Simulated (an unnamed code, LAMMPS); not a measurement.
# A vacancy of P at several sites of glassy 65P2O5-35BaO (mol %) (89 atoms), part 3 of 3

Aim: make a vacancy of P at several sites of glassy 65P2O5-35BaO (mol %) (89 atoms), relax each, and compare their energies.

unnamed code; Kohn-Sham DFT, PBE, PAW (set soft_2), plane waves.

The cell: 22 P, 6 Ba and 61 O. The quench rate of 10 K/ps is many orders above laboratory rates. The network of bonds at the start is that of the classical potential that made the cell. Sampling is at Γ alone, for a cell whose shortest periodic width is 11 Å. No spin–orbit coupling is included.

So far. Step 7 (Vacancy of P, site P3): The relaxation was stopped at its limit after 9 steps, 2.36 eV below its start, with a largest force component of 0.29 eV/Å.

**8. Vacancy of P, site P7**

The site has 4 bonded neighbours (O4) at 1.56 Å on average. 

The input, input.yaml:

```yaml
crystal:
  lattice:
    - [11.10273, 0.0, 0.0]
    - [0.0, 11.10273, 0.0]
    - [0.0, 0.0, 11.10273]
  atoms:
    [... atom lines 1 to 3 left out ...]
    - { symbol: P, position: [0.51624, 0.94137, 0.35728] }
    - { symbol: P, position: [0.77863, 0.06542, 0.67646] }
    - { symbol: P, position: [0.37054, 0.00712, 0.72097] }
    - { symbol: P, position: [0.76886, 0.89439, 0.24542] }
    - { symbol: P, position: [0.58622, 0.89056, 0.61246] }
    - { symbol: P, position: [0.02011, 0.56632, 0.24129] }
    - { symbol: P, position: [0.25574, 0.90639, 0.31882] }
    [... atom lines 11 to 88 left out ...]
magnetization:
  spin_polarized: true
kpoints:
  mp_grid: { grid: [1, 1, 1] }
hamiltonian:
  xc: pbe
scf:
  occupations: { method: fermi_dirac, width: 0.025 }
  lower_state_search: "off"
output:
  forces: true
  eigenvalues: true
relax:
  f_tol: 0.05
  max_steps: 90
```

Command:

```bash
$ dft run input.yaml --threads 4 --pin off --max-ram 8192MiB --backend cpu --events-out ev --progress --plain --runs-dir out
```

Numbers of over 12 decimals in the logs are rounded to 6 here.

What it wrote:

```text
[...]
Pseudopotentials: kind: paw
Pseudopotential: P, paw, valence charge 5, recommended cutoff 420 eV (normal), P.paw
Pseudopotential: Ba, paw, valence charge 10, recommended cutoff 420 eV (normal), Ba.paw
Pseudopotential: O, paw, valence charge 6, recommended cutoff 420 eV (normal), O.paw
[... 5 lines on functional and potentials left out ...]
Crystal: 88 atoms, lattice volume = 1368.640 Å³
Basis set: ecut = 420 eV, 26865 PW (Γ), exchange–correlation on 150×150×150 points (8 copies of the dense FFT grid, shifted against one another)
Bands: 355, of which v1, the nominal top of the filled ones, is band 266 counted from 1 (265 counted from 0)
Symmetry: 1 space group operations
Space group: P1 (ITA 1), of the structure as read, at distance tolerance 1.1e-4 Å
Magnetic group: BNS 1.1 (UNI 1), of the structure as read, at distance tolerance 1.1e-4 Å
k-points: 1
[... 7 lines on functional and potentials left out ...]
Initial density: superposition of atomic densities (chi_scale 0.1, normalization cell, long waves 14 % of neutral atoms (reshape's long-wave potential 1.14 eV rms, cloud 2.81 Å wide))
Starting moments: Σ|m| = 2.4 μB on 4 of 88 sites
Initial wavefunctions: pseudopotential atomic-orbital guess
[...]
SCF iter   1: F=—  HF=-86277.149031 eV  |F-HF|=—  |Δ(HF+E_count)|=         —  Δρ=5.76e-2 (↑5.71e-2 ↓5.76e-2)  dr2=3.22e2  dr2_m=1.72e0  M=2.986 μB ∫|m|=3.204 μB  β_m=0.30  ethr=3.10e-3  ⟨swp⟩=13.5  Hψ=4955  notcnv=0  defer=147
preconditioner: auto → Resta (q_TF=auto, 2.330 Å⁻¹)  ε∞=4.2  [insulator: Δε(μ)=0.190 eV  Ē_g=12.783 eV  σ=0.025 eV  W_gap=0.96  n_scr=256 (ndim 8)  ℏωp=22.8 eV  f_vac=0.087  D(μ)=2.05/eV (n_scr^D=0)  ε∞_Penn≈4.2]
spin=Collinear: Resta preconditioning applied to the charge; magnetization (m = ρ↑ − ρ↓) channel mixes plain (no charge-response kernel on spin).
SCF iter   2: F=—  HF=-86243.650957 eV  |F-HF|=—  |Δ(HF+E_count)|=    3.35e1  Δρ=5.10e-2 (↑3.44e-2 ↓5.10e-2)  dr2=1.34e2  dr2_m=3.22e0  M=2.876 μB ∫|m|=3.133 μB  β_m=0.30  ethr=3.10e-3  ⟨swp⟩=4.0  Hψ=1701  notcnv=0  defer=160
SCF iter   3: F=—  HF=-86228.764960 eV  |F-HF|=—  |Δ(HF+E_count)|=    1.49e1  Δρ=4.20e-2 (↑2.72e-2 ↓4.20e-2)  dr2=1.03e2  dr2_m=1.87e0  M=3.000 μB ∫|m|=3.183 μB  β_m=0.30  ethr=3.10e-3  ⟨swp⟩=4.0  Hψ=1268  notcnv=0  defer=166
[...]
SCF iter  15: F=—  HF=-86212.815104 eV  |F-HF|=—  |Δ(HF+E_count)|=   4.93e-2  Δρ=9.54e-3 (↑2.48e-3 ↓9.54e-3)  dr2=1.22e0  dr2_m=3.95e-1  M=5.000 μB ∫|m|=5.181 μB  β_m=0.30  ethr=2.74e-4  ⟨swp⟩=4.0  Hψ=700  notcnv=0  defer=164
Mixer restart at iter 15: flushing history
[...]
SCF iter  33: F=—  HF=-86212.861994 eV  |F-HF|=—  |Δ(HF+E_count)|=   5.34e-6  Δρ=6.81e-5 (↑1.45e-5 ↓6.81e-5)  dr2=7.70e-5  dr2_m=1.33e-5  M=4.970 μB ∫|m|=5.221 μB  β_m=0.52  ethr=1.18e-8  ⟨swp⟩=33.0  Hψ=6954  notcnv=0
SCF iter  34: F=-86212.861986 eV  HF=-86212.861993 eV  |F-HF|=6.70e-6  |Δ(HF+E_count)|=   4.47e-7  Δρ=2.57e-5 (↑6.44e-6 ↓2.57e-5)  dr2=1.07e-5  dr2_m=2.33e-6  M=4.970 μB ∫|m|=5.221 μB  ethr=1.18e-8  ⟨swp⟩=5.0  Hψ=2504  notcnv=0
SCF 1 converged in 34 iterations: F = -86212.861986 eV  dr2 = 1.07e-5
[...]
relax step   1: F+E_penalty+E_count = -86212.86198649 eV  Δ(F+E_penalty+E_count) = +0.000e0 eV  max|allowed force component| = 3.067e0 eV/Å  Δτ_max = 0.0000 Å  (34 SCF iters, dr2 threshold 6.25e-5 eV, accepted)
[...]
relax step   2: F+E_penalty+E_count = -86213.37216017 eV  Δ(F+E_penalty+E_count) = -5.102e-1 eV  max|allowed force component| = 2.546e0 eV/Å  Δτ_max = 0.1948 Å  (15 SCF iters, dr2 threshold 1.00e-4 eV, accepted)
[...]
relax step   4: F+E_penalty+E_count = -86214.16025772 eV  Δ(F+E_penalty+E_count) = -2.972e-1 eV  max|allowed force component| = 5.156e-1 eV/Å  Δτ_max = 0.1949 Å  (18 SCF iters, dr2 threshold 1.00e-4 eV, accepted)
[...]
spin=Collinear: Resta preconditioning applied to the charge; magnetization (m = ρ↑ − ρ↓) channel mixes plain (no charge-response kernel on spin).
[...]
Step cancelled. What follows is not a result of the run: it is the report of the last solve that finished, which converged after 18 SCF iterations.
Magnetization: 4.9960 μB (267.9980 up, 263.0020 down)
Absolute magnetization: 5.2688 μB (∫|ρ↑−ρ↓|, with the PAW one-centre terms)
Spin contamination: 0.0186 ħ² per cell (⟨S²⟩ above its minimum at these occupations)
Per-site moments (μB) at R_I (Å): [(-5.102102839654801e-5, 0.613992), (-0.000146952, 0.626289), (-5.185637502132912e-6, 0.612104), (-5.093946149846586e-6, 0.624988), (-1.0128404957605162e-5, 0.610402), [...]
Free energy (F): -86214.160258 eV
Harris-Foulkes:  -86214.160266 eV  (|F-HF|=8.30e-6)
Internal energy: -86214.134727 eV  (E = F + TS)
E sigma→0 (E₀):  -86214.147493 eV
Entropy (-TS):   -0.025530 eV (-0.290 meV/atom)
Fermi energy:    3.144145 eV
--- Per-component energies (eV) ---
[...]
Σ components = -86214.160258   (vs F -86214.160258, Δ=0.00e0)
--- Forces (eV/Å), atoms counted from 1 ---
  atom   1  P      0.12515481     0.16488213     0.04151861
  atom   2  P     -0.33230975    -0.16552595     0.12045297
  atom   3  P     -0.05010059     0.06801958     0.10779654
  atom   4  P      0.00841577    -0.04098806     0.03434453
[...]
atom  88  O     -0.02713327     0.05862632    -0.00279498
  max |Σ_I F_I| component: 2.63e-3 eV/Å
--- Band table (eV) ---
  k-point 0 ↑: bands = ["-22.7610", "-22.7280", "-22.1518", "-22.1039", [... 339 levels ...], "11.9052", "11.9119", "11.9343", "11.9721", "11.9962", "12.1239", "12.1338", "12.1808", "12.2133", "12.2173", "12.2818", "12.2904"]
  k-point 0 ↓: bands = ["-22.7614", "-22.7270", "-22.1513", "-22.1014", [... 339 levels ...], "11.9233", "11.9356", "11.9487", "11.9815", "12.0123", "12.1418", "12.1460", "12.1984", "12.2234", "12.2293", "12.3026", "12.3055"]
End of that report.
Error: SIGTERM received: cancelled by the caller after 10 completed SCF iterations
```

Wall time 4.8 min (4 threads of Arm Neoverse V1, shared host); peak memory 2.7 GiB.

The relaxation was stopped at its limit after 4 steps, 1.30 eV below its start, with a largest force component of 0.52 eV/Å.

The surroundings of the place of the removed atom, after relaxation: 13 atoms, nearest first, with positions taken from that point. Atoms keep their numbers of the cell before the removal, where the removed atom was number 7.

```csv
atom,x,y,z,distance (Å),bonds
O33,0.23,-0.90,0.10,0.94,1
O70,1.03,0.74,1.28,1.80,1
O47,-1.55,0.68,0.75,1.85,1
O69,0.45,0.51,-1.77,1.90,1
P10,2.56,0.66,1.23,2.91,4
P18,-2.39,0.48,2.02,3.17,4
O37,3.02,-0.68,0.69,3.17,2
P12,-0.23,1.17,-2.96,3.19,4
O55,-0.40,3.25,-0.04,3.27,2
O62,-1.45,0.11,3.15,3.47,2
O54,-2.64,-1.48,-1.72,3.49,2
O68,3.03,1.81,-0.02,3.53,2
O41,-1.02,2.52,-2.34,3.59,2
```

The column of bonds counts only the pairs O-P within 2.11 Å, O-Ba within 3.58 Å; other neighbours, such as metal atoms beside each other in a compound, aren't counted, and periodic images can show an atom twice.

The largest move is 0.58 Å, by O33.

**9. The sites compared**

All these cells hold the same atoms, so their energies can be compared with no chemical potential.

```csv
site,neighbours,mean distance (Å),atoms within 6 Å,energy over the best site (eV),before relaxation (eV),gain on relaxing (eV)
P13 *,O4,1.58,51,0.00,1.20,5.56
P14 *,O4,1.56,61,0.56,0.00,3.80
P3 *,O4,1.56,58,2.04,0.04,2.36
P7 *,O4,1.56,56,3.45,0.39,1.30
```

* The relaxation didn't finish, so this cell's energy would fall further, and differences against it can move either way. Neighbours are those of the relaxed host within 2.11 Å (O-P); other pairs aren't counted.

**10. Findings**

The cheapest site is P13 (4 neighbours, O4, relaxation unfinished); the dearest, P7 (4 neighbours, O4, relaxation unfinished), costs 3.4 eV more. Over 4 sites the energy falls with the mean distance to neighbours (correlation -0.71), though four sites are too few to show a cause. The chemistry differs between sites, which can decide the order more than coordination does: at P13 an O–O bond under 1.6 Å formed and O moved to within 1.0 Å of the empty place; at P14 an O–O bond under 1.6 Å formed and O moved to within 0.7 Å of the empty place; at P7 O moved to within 0.9 Å of the empty place. At P14 (largest move 1.8 Å) other atoms changed place, so the end state is more than the plain defect. Relaxation changes the order: the best site before relaxing was P14.

Caveats: Defects are neutral and interact with their images. The reference ran with fixed occupations, but 4 of the 4 defect cells with fermi-dirac smearing of 0.025 eV, spin polarised. In a disordered cell the relaxation can also rearrange atoms far from the site. In the spin-polarised runs the search for a state of lower energy was switched off. Only 4 of the 22 P sites were tried; unless symmetry makes the others alike to these, a cheaper one may exist.

The DFT runs together took 58 min of wall time.

[Logs are printed without paths, hosts, clocks, repeated set-up lines and the standing remarks that a program may print on its own settings, such as how far it seeks lower states.]

[Hosts, paths, dates, database ids (printed as entryN), source tags and the programs' standing remarks are cut or masked in the printed files.]
